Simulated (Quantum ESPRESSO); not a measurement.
# Ca2Si (Fm-3m): modes at Γ and the response to a field, part 3 of 4

Aim: the zone-centre modes of Ca2Si (Fm-3m).

Quantum ESPRESSO 7.5; DFT LDA, scalar-relativistic, plane waves, GBRV ultrasoft pseudopotentials.

So far. Step 6 (Modes with the sum rule): The rule moves no optical mode by more than 0.3 cm⁻¹. Step 7 (The LO-TO splitting (1 0 0)): The field moves one mode, from 229 to 284 cm⁻¹; the others stay.

**9. Linear response at Γ, volume × 0.94**

It starts from a fresh copy of the ground state of step 8.

ph.in

```
phonons
&inputph
   prefix = 'x'
   outdir = './tmp'
   fildyn = 's.dyn'
   tr2_ph = 1.0d-18
   epsil = .true.
/
0.000000000000 0.000000000000 0.000000000000
```

Started as:

```bash
OMP_NUM_THREADS=1 mpirun -n 4 ph.x -nk 4 -in ph.in > ph.out
```

The log of the run:

```text
[banners, grids, parts of the stress and lines that vanish by symmetry left out]
[banner, memory and clock lines left out]
Program PHONON v.7.5

     ./tmp/x.save/

     IMPORTANT: XC functional enforced from input :
     Exchange-correlation= PZ
                           (   1   1   0   0   0   0   0)
     Any further DFT definition will be discarded
     Please, verify this is what you really want

     G-vector sticks info

     Check: negative core charge=   -0.000001
     Reading collected, re-writing distributed wavefunctions in ./tmp/

     Number and degeneracy of irreps per q-point
       N         xq(1)         xq(2)         xq(3)   N irreps
       1   0.000000000   0.000000000   0.000000000       3
        3   3   3

     Calculation of q =    0.0000000   0.0000000   0.0000000

     phonons

     bravais-lattice index     =            0
     lattice parameter (alat)  =       9.1641  a.u.
     unit-cell volume          =     544.1880 (a.u.)^3
     number of atoms/cell      =            3
     number of atomic types    =            2
     kinetic-energy cut-off    =      50.0000  Ry
     charge density cut-off    =     400.0000  Ry
     convergence threshold     =      1.0E-18
     beta                      =       0.7000
     number of iterations used =            4
     Exchange-correlation= PZ
                           (   1   1   0   0   0   0   0)

     celldm(1)=    9.16406  celldm(2)=    0.00000  celldm(3)=    0.00000
     celldm(4)=    0.00000  celldm(5)=    0.00000  celldm(6)=    0.00000

     crystal axes: (cart. coord. in units of alat)
               a(1) = ( -0.7071  0.0000  0.7071 )
               a(2) = (  0.0000  0.7071  0.7071 )
               a(3) = ( -0.7071  0.7071  0.0000 )

     reciprocal axes: (cart. coord. in units 2 pi/alat)
               b(1) = ( -0.7071 -0.7071  0.7071 )
               b(2) = (  0.7071  0.7071  0.7071 )
               b(3) = ( -0.7071  0.7071 -0.7071 )

     Atoms inside the unit cell:

     Cartesian axes

     site n.  atom      mass           positions (alat units)
        1  Ca     40.0780   tau(    1) = (   -0.35355    0.35355    0.35355  )
        2  Ca     40.0780   tau(    2) = (   -1.06066    1.06066    1.06066  )
        3  Si     28.0850   tau(    3) = (    0.00000    0.00000    0.00000  )

     Computing dynamical matrix for
                    q = (   0.0000000   0.0000000   0.0000000 )

     49 Sym.Ops. (with q -> -q+G )

     G cutoff =  850.8955  (  73601 G-vectors)     FFT grid: ( 60, 60, 60)
     G cutoff =  425.4477  (  25893 G-vectors)  smooth grid: ( 45, 45, 45)
     number of k points=    29
                       cart. coord. in units 2pi/alat
        k(    1) = (   0.0000000   0.0000000   0.0000000), wk =   0.0039062
        k(    2) = (  -0.0883883   0.0883883  -0.0883883), wk =   0.0312500
        k(    3) = (  -0.1767767   0.1767767  -0.1767767), wk =   0.0312500
        [... further k-points left out ...]

     PseudoPot. # 1 for Ca read from file:
     ./pseudo/Ca.upf
     Pseudo is Ultrasoft + core correction, Zval = 10.0
     Using radial grid of  845 points,  6 beta functions with:
                l(1) =   0
                l(2) =   0
                l(3) =   1
                l(4) =   1
                l(5) =   2
                l(6) =   2
     Q(r) pseudized with  8 coefficients,  rinner =    1.500   1.500   1.500
                                                       1.500   1.500

     PseudoPot. # 2 for Si read from file:
     ./pseudo/Si.upf
     Pseudo is Ultrasoft + core correction, Zval =  4.0
     Using radial grid of  899 points,  6 beta functions with:
                l(1) =   0
                l(2) =   0
                l(3) =   1
                l(4) =   1
                l(5) =   2
                l(6) =   2
     Q(r) pseudized with  8 coefficients,  rinner =    0.900   0.900   0.900
                                                       0.900   0.900

     Mode symmetry, O_h (m-3m)  point group:

     Electric field:
     Dielectric constant
     Born effective charges as d Force / d E

     Atomic displacements:
     There are    3 irreducible representations

     Representation     1      3 modes -  To be done

     Representation     2      3 modes -  To be done

     Representation     3      3 modes -  To be done

     Alpha used in Ewald sum =   2.8000

     Electric Fields Calculation

      iter #   1   av.it.:   7.4
      thresh= 1.000E-02 alpha_mix =  0.700 |ddv_scf|^2 =  8.006E-07

      iter #   2   av.it.:  13.9
      thresh= 8.948E-05 alpha_mix =  0.700 |ddv_scf|^2 =  2.385E-07

      iter #   3   av.it.:  13.1
      thresh= 4.884E-05 alpha_mix =  0.700 |ddv_scf|^2 =  3.806E-10

      iter #   4   av.it.:  14.5
      thresh= 1.951E-06 alpha_mix =  0.700 |ddv_scf|^2 =  2.508E-11

      iter #   5   av.it.:  14.3
      thresh= 5.008E-07 alpha_mix =  0.700 |ddv_scf|^2 =  8.506E-13

      iter #   6   av.it.:  14.2
      thresh= 9.223E-08 alpha_mix =  0.700 |ddv_scf|^2 =  7.888E-15

      iter #   7   av.it.:  14.4
      thresh= 8.882E-09 alpha_mix =  0.700 |ddv_scf|^2 =  1.335E-16

      iter #   8   av.it.:  14.7
      thresh= 1.156E-09 alpha_mix =  0.700 |ddv_scf|^2 =  6.156E-19

     End of electric fields calculation

          Dielectric constant in cartesian axis

          (      19.521458400      -0.000000000       0.000000000 )
          (      -0.000000000      19.521458400      -0.000000000 )
          (       0.000000000      -0.000000000      19.521458400 )

          Effective charges (d Force / dE) in cartesian axis without acoustic sum rule applied (asr)

           atom    1  Ca    Mean Z*:        2.10144
      Ex  (        2.10144       -0.00000       -0.00000 )
      Ey  (       -0.00000        2.10144        0.00000 )
      Ez  (       -0.00000        0.00000        2.10144 )
           atom    2  Ca    Mean Z*:        2.10144
      Ex  (        2.10144       -0.00000       -0.00000 )
      Ey  (       -0.00000        2.10144        0.00000 )
      Ez  (        0.00000        0.00000        2.10144 )
           atom    3  Si    Mean Z*:       -4.23005
      Ex  (       -4.23005       -0.00000        0.00000 )
      Ey  (        0.00000       -4.23005       -0.00000 )
      Ez  (        0.00000       -0.00000       -4.23005 )

          Effective charges Sum: Mean:       -0.02718
             -0.02718       -0.00000       -0.00000
             -0.00000       -0.02718        0.00000
             -0.00000        0.00000       -0.02718

          Effective charges (d Force / dE) in cartesian axis with asr applied:
           atom    1  Ca    Mean Z*:        2.11049
      E*x (        2.11049       -0.00000       -0.00000 )
      E*y (       -0.00000        2.11049        0.00000 )
      E*z (       -0.00000        0.00000        2.11049 )
           atom    2  Ca    Mean Z*:        2.11049
      E*x (        2.11049       -0.00000        0.00000 )
      E*y (       -0.00000        2.11049        0.00000 )
      E*z (        0.00000        0.00000        2.11049 )
           atom    3  Si    Mean Z*:       -4.22099
      E*x (       -4.22099        0.00000        0.00000 )
      E*y (        0.00000       -4.22099       -0.00000 )
      E*z (        0.00000       -0.00000       -4.22099 )

     Representation #   1 modes #   1   2   3

     Self-consistent Calculation

      iter #   1   av.it.:   7.5
      thresh= 1.000E-02 alpha_mix =  0.700 |ddv_scf|^2 =  4.073E-07

      iter #   2   av.it.:  14.6
      thresh= 6.382E-05 alpha_mix =  0.700 |ddv_scf|^2 =  9.981E-08

      iter #   3   av.it.:  14.1
      thresh= 3.159E-05 alpha_mix =  0.700 |ddv_scf|^2 =  4.273E-11

      iter #   4   av.it.:  14.6
      thresh= 6.537E-07 alpha_mix =  0.700 |ddv_scf|^2 =  2.680E-13

      iter #   5   av.it.:  14.4
      thresh= 5.176E-08 alpha_mix =  0.700 |ddv_scf|^2 =  3.382E-15

      iter #   6   av.it.:  14.4
      thresh= 5.816E-09 alpha_mix =  0.700 |ddv_scf|^2 =  8.643E-18

[...]
End of self-consistent calculation

     Convergence has been achieved

     Representation #   2 modes #   4   5   6

     Self-consistent Calculation

[...]
End of self-consistent calculation

     Convergence has been achieved

     Representation #   3 modes #   7   8   9

     Self-consistent Calculation

[...]
iter #   2   av.it.:  15.2
      thresh= 4.555E-05 alpha_mix =  0.700 |ddv_scf|^2 =  3.800E-08

      iter #   3   av.it.:  15.1
      thresh= 1.949E-05 alpha_mix =  0.700 |ddv_scf|^2 =  5.182E-10

      iter #   4   av.it.:  14.5
      thresh= 2.276E-06 alpha_mix =  0.700 |ddv_scf|^2 =  1.354E-11

      iter #   5   av.it.:  14.7
      thresh= 3.679E-07 alpha_mix =  0.700 |ddv_scf|^2 =  6.800E-14

      iter #   6   av.it.:  15.2
      thresh= 2.608E-08 alpha_mix =  0.700 |ddv_scf|^2 =  4.819E-16

      iter #   7   av.it.:  14.4
      thresh= 2.195E-09 alpha_mix =  0.700 |ddv_scf|^2 =  7.436E-18

      iter #   8   av.it.:  14.8
      thresh= 2.727E-10 alpha_mix =  0.700 |ddv_scf|^2 =  1.782E-19

     End of self-consistent calculation

     Convergence has been achieved

     Number of q in the star =    1
     List of q in the star:
          1   0.000000000   0.000000000   0.000000000

          Dielectric constant in cartesian axis

          (      19.521458400      -0.000000000       0.000000000 )
          (      -0.000000000      19.521458400      -0.000000000 )
          (       0.000000000      -0.000000000      19.521458400 )

          Effective charges (d Force / dE) in cartesian axis without acoustic sum rule applied (asr)

           atom    1  Ca    Mean Z*:        2.10144
      Ex  (        2.10144       -0.00000       -0.00000 )
      Ey  (       -0.00000        2.10144        0.00000 )
      Ez  (       -0.00000        0.00000        2.10144 )
           atom    2  Ca    Mean Z*:        2.10144
      Ex  (        2.10144       -0.00000       -0.00000 )
      Ey  (       -0.00000        2.10144        0.00000 )
      Ez  (        0.00000        0.00000        2.10144 )
           atom    3  Si    Mean Z*:       -4.23005
      Ex  (       -4.23005       -0.00000        0.00000 )
      Ey  (        0.00000       -4.23005       -0.00000 )
      Ez  (        0.00000       -0.00000       -4.23005 )

          Effective charges Sum: Mean:       -0.02718
             -0.02718       -0.00000       -0.00000
             -0.00000       -0.02718        0.00000
             -0.00000        0.00000       -0.02718

          Effective charges (d Force / dE) in cartesian axis with asr applied:
           atom    1  Ca    Mean Z*:        2.11049
      E*x (        2.11049       -0.00000       -0.00000 )
      E*y (       -0.00000        2.11049        0.00000 )
      E*z (       -0.00000        0.00000        2.11049 )
           atom    2  Ca    Mean Z*:        2.11049
      E*x (        2.11049       -0.00000        0.00000 )
      E*y (       -0.00000        2.11049        0.00000 )
      E*z (        0.00000        0.00000        2.11049 )
           atom    3  Si    Mean Z*:       -4.22099
      E*x (       -4.22099        0.00000        0.00000 )
      E*y (        0.00000       -4.22099       -0.00000 )
      E*z (        0.00000       -0.00000       -4.22099 )

     Diagonalizing the dynamical matrix

     q = (    0.000000000   0.000000000   0.000000000 )

 **************************************************************************
     freq (    1) =      -0.253351 [THz] =      -8.450874 [cm-1]
     freq (    2) =      -0.253351 [THz] =      -8.450874 [cm-1]
     freq (    3) =      -0.253351 [THz] =      -8.450874 [cm-1]
     freq (    4) =       6.252077 [THz] =     208.546837 [cm-1]
     freq (    5) =       6.252077 [THz] =     208.546837 [cm-1]
     freq (    6) =       6.252077 [THz] =     208.546837 [cm-1]
     freq (    7) =       7.534736 [THz] =     251.331727 [cm-1]
     freq (    8) =       7.534736 [THz] =     251.331727 [cm-1]
     freq (    9) =       7.534736 [THz] =     251.331727 [cm-1]
 **************************************************************************

     Mode symmetry, O_h (m-3m)  point group:

     freq (   1-   3) =         -8.5  [cm-1]   --> T_1u G_15  G_4- I
     freq (   4-   6) =        208.5  [cm-1]   --> T_2g G_25' G_5+ R
     freq (   7-   9) =        251.3  [cm-1]   --> T_1u G_15  G_4- I
```

Elapsed: 4.6 min, on 4 MPI ranks of Intel Xeon Platinum 8488C (Sapphire Rapids), shared host.

This step gave:

| Item | Value |
| --- | --- |
| miss of the charge sum rule | 0.02717 e |
| largest acoustic frequency at the zone centre before the sum rule | -8.45 cm⁻¹ |
| highest optical zone-centre mode (no LO-TO term) | 251.3 cm⁻¹ |
| lowest optical zone-centre mode | 208.6 cm⁻¹ |
| mean high-frequency dielectric constant | 19.52 |
| largest Born charge in size (third of the trace) | 4.23 e |

Born charge (rows field, columns displacement), before the sum rule (e), principal values of the symmetric part by kind of site:

```tsv
atom	atoms with these values	low	middle	high	mean
Ca1	2	2.10	2.10	2.10	2.10
Si3	1	-4.23	-4.23	-4.23	-4.23
```

In full for Ca1:

```
2.10 0.00 0.00
0.00 2.10 0.00
0.00 0.00 2.10
```

High-frequency dielectric tensor:

```
19.52  0.00  0.00
 0.00 19.52  0.00
 0.00  0.00 19.52
```

The highest optical mode without the LO-TO term lies at 251.3 cm⁻¹, and the lowest at 208.6 cm⁻¹.

**10. Ground state, volume × 0.97**

scf.in

```
&control
   calculation = 'scf'
   prefix = 'x'
   outdir = './tmp'
   pseudo_dir = './pseudo'
   tprnfor = .true.
   tstress = .true.
/
&system
   ibrav = 0
   nat = 3
   ntyp = 2
   ecutwfc = 50.0
   ecutrho = 400.0
   occupations = 'fixed'
   nbnd = 14
/
&electrons
   conv_thr = 1.0d-12
   mixing_beta = 0.7
   electron_maxstep = 100
/
ATOMIC_SPECIES
 Ca     40.0780  Ca.upf
 Si     28.0850  Si.upf
CELL_PARAMETERS angstrom
    -3.465150322    0.000000000    3.465150322
     0.000000000    3.465150322    3.465150322
    -3.465150322    3.465150322    0.000000000
ATOMIC_POSITIONS crystal
 Ca     0.250000000   0.250000000   0.250000000
 Ca     0.750000000   0.750000000   0.750000000
 Si     0.000000000   0.000000000   0.000000000
K_POINTS automatic
 8 8 8 0 0 0
```

Started as:

```bash
OMP_NUM_THREADS=1 mpirun -n 4 pw.x -nk 4 -in scf.in > scf.out
```

The log of the run:

```text
[banners, grids, parts of the stress and lines that vanish by symmetry left out]
[banner, memory and clock lines left out]
Program PWSCF v.7.5

[...]
kinetic-energy cutoff     =      50.0000  Ry
     charge density cutoff     =     400.0000  Ry
     scf convergence threshold =      1.0E-12
[...]
Exchange-correlation= SLA  PZ   NOGX NOGC
                           (   1   1   0   0   0   0   0)
[...]
48 Sym. Ops., with inversion, found
[...]
number of k points=    29
[...]
End of self-consistent calculation
[...]
highest occupied, lowest unoccupied level (ev):     5.7973    6.1471
!    total energy              =    -159.55339057 Ry
[...]
convergence has been achieved in  13 iterations
[...]
atom    1 type  1   force =    -0.00000000    0.00000000    0.00000000
     atom    2 type  1   force =     0.00000000    0.00000000   -0.00000000
     atom    3 type  2   force =     0.00000000    0.00000000    0.00000000
     Total force =     0.000000     Total SCF correction =     0.000000
[...]
total   stress  (Ry/bohr**3)                   (kbar)     P=       13.49
[...]
XML data file, charge density, pseudopotentials, collected wavefunctions
```

Elapsed: 15 s, on 4 MPI ranks.

Read from the output:

- volume per atom: 27.74 Å³
- pressure: 1.349 GPa
- gap on the k-mesh: 0.3498 eV

**11. Linear response at Γ, volume × 0.97**

It starts from a fresh copy of the ground state of step 10.

ph.in is that of step 9.

Started as:

```bash
OMP_NUM_THREADS=1 mpirun -n 4 ph.x -nk 4 -in ph.in > ph.out
```

The log of the run:

```text
[banners, grids, parts of the stress and lines that vanish by symmetry left out]
[banner, memory and clock lines left out]
Program PHONON v.7.5

[...]
Exchange-correlation= PZ
                           (   1   1   0   0   0   0   0)
[...]
kinetic-energy cut-off    =      50.0000  Ry
     charge density cut-off    =     400.0000  Ry
     convergence threshold     =      1.0E-18
[...]
Exchange-correlation= PZ
                           (   1   1   0   0   0   0   0)
[...]
q = (   0.0000000   0.0000000   0.0000000 )
     49 Sym.Ops. (with q -> -q+G )
     G cutoff =  868.9047  (  75745 G-vectors)     FFT grid: ( 60, 60, 60)
     G cutoff =  434.4523  (  26813 G-vectors)  smooth grid: ( 45, 45, 45)
     number of k points=    29
[...]
Mode symmetry, O_h (m-3m)  point group:
[...]
Dielectric constant
[...]
End of electric fields calculation
          Dielectric constant in cartesian axis
[...]
Effective charges Sum: Mean:       -0.02338
[...]
Effective charges (d Force / dE) in cartesian axis with asr applied:
           atom    1  Ca    Mean Z*:        2.03084
[...]
atom    2  Ca    Mean Z*:        2.03084
[...]
atom    3  Si    Mean Z*:       -4.06169
[...]
q = (    0.000000000   0.000000000   0.000000000 )
[...]
freq (    1) =      -0.261292 [THz] =      -8.715779 [cm-1]
     freq (    2) =      -0.261292 [THz] =      -8.715779 [cm-1]
     freq (    3) =      -0.261292 [THz] =      -8.715779 [cm-1]
     freq (    4) =       6.051410 [THz] =     201.853302 [cm-1]
     freq (    5) =       6.051410 [THz] =     201.853302 [cm-1]
     freq (    6) =       6.051410 [THz] =     201.853302 [cm-1]
     freq (    7) =       7.186587 [THz] =     239.718733 [cm-1]
     freq (    8) =       7.186587 [THz] =     239.718733 [cm-1]
     freq (    9) =       7.186587 [THz] =     239.718733 [cm-1]
[...]
Mode symmetry, O_h (m-3m)  point group:
     freq (   1-   3) =         -8.7  [cm-1]   --> T_1u G_15  G_4- I
     freq (   4-   6) =        201.9  [cm-1]   --> T_2g G_25' G_5+ R
     freq (   7-   9) =        239.7  [cm-1]   --> T_1u G_15  G_4- I
```

Run time: 4.7 min. Hardware: 4 MPI ranks; 19 min of CPU time.

This step gave:

```
miss of the charge sum rule                                       : 0.02338 e
largest acoustic frequency at the zone centre before the sum rule : -8.72 cm⁻¹
highest optical zone-centre mode (no LO-TO term)                  : 239.7 cm⁻¹
lowest optical zone-centre mode                                   : 201.8 cm⁻¹
mean high-frequency dielectric constant                           : 16.81
largest Born charge in size (third of the trace)                  : 4.069 e
```

Born charge (rows field, columns displacement), before the sum rule (e), principal values of the symmetric part by kind of site:

```tsv
atom	atoms with these values	low	middle	high	mean
Ca1	2	2.02	2.02	2.02	2.02
Si3	1	-4.07	-4.07	-4.07	-4.07
```

In full for Ca1:

```
2.02 0.00 0.00
0.00 2.02 0.00
0.00 0.00 2.02
```

The highest optical mode without the LO-TO term lies at 239.7 cm⁻¹, -11.6 from the run before, and the lowest at 201.8 cm⁻¹.

**12. Ground state, volume × 1.03**

scf.in: that of step 10 with these lines changed.

```diff
@@ -26,5 +26,5 @@
 CELL_PARAMETERS angstrom
-    -3.465150322    0.000000000    3.465150322
-     0.000000000    3.465150322    3.465150322
-    -3.465150322    3.465150322    0.000000000
+    -3.535172224    0.000000000    3.535172224
+     0.000000000    3.535172224    3.535172224
+    -3.535172224    3.535172224    0.000000000
 ATOMIC_POSITIONS crystal
```

Started as:

```bash
OMP_NUM_THREADS=1 mpirun -n 4 pw.x -nk 4 -in scf.in > scf.out
```

The log of the run:

```text
[banners, grids, parts of the stress and lines that vanish by symmetry left out]
[banner, memory and clock lines left out]
Program PWSCF v.7.5

[...]
kinetic-energy cutoff     =      50.0000  Ry
     charge density cutoff     =     400.0000  Ry
     scf convergence threshold =      1.0E-12
[...]
Exchange-correlation= SLA  PZ   NOGX NOGC
                           (   1   1   0   0   0   0   0)
[...]
48 Sym. Ops., with inversion, found
[...]
number of k points=    29
[...]
End of self-consistent calculation
[...]
highest occupied, lowest unoccupied level (ev):     5.2648    5.7134
!    total energy              =    -159.55349842 Ry
[...]
convergence has been achieved in  12 iterations
[...]
atom    1 type  1   force =    -0.00000000   -0.00000000    0.00000000
     atom    2 type  1   force =    -0.00000000   -0.00000000    0.00000000
     atom    3 type  2   force =    -0.00000000   -0.00000000   -0.00000000
     Total force =     0.000000     Total SCF correction =     0.000000
[...]
total   stress  (Ry/bohr**3)                   (kbar)     P=      -11.82
[...]
XML data file, charge density, pseudopotentials, collected wavefunctions
```

The job ended after 15 s (4 MPI ranks).

Read from the output:

```
volume per atom   : 29.45 Å³
pressure          : -1.182 GPa
gap on the k-mesh : 0.4486 eV
```

(Continued in part 4 of 4.)

[Host names and launcher messages were left out of these logs when they were recorded.]

[Logs are printed without paths, hosts, clocks, repeated set-up lines and the standing remarks that a program may print on its own settings, such as how far it seeks lower states.]

[Hosts, paths, dates, database ids (printed as entryN), source tags and the programs' standing remarks are cut or masked in the printed files.]
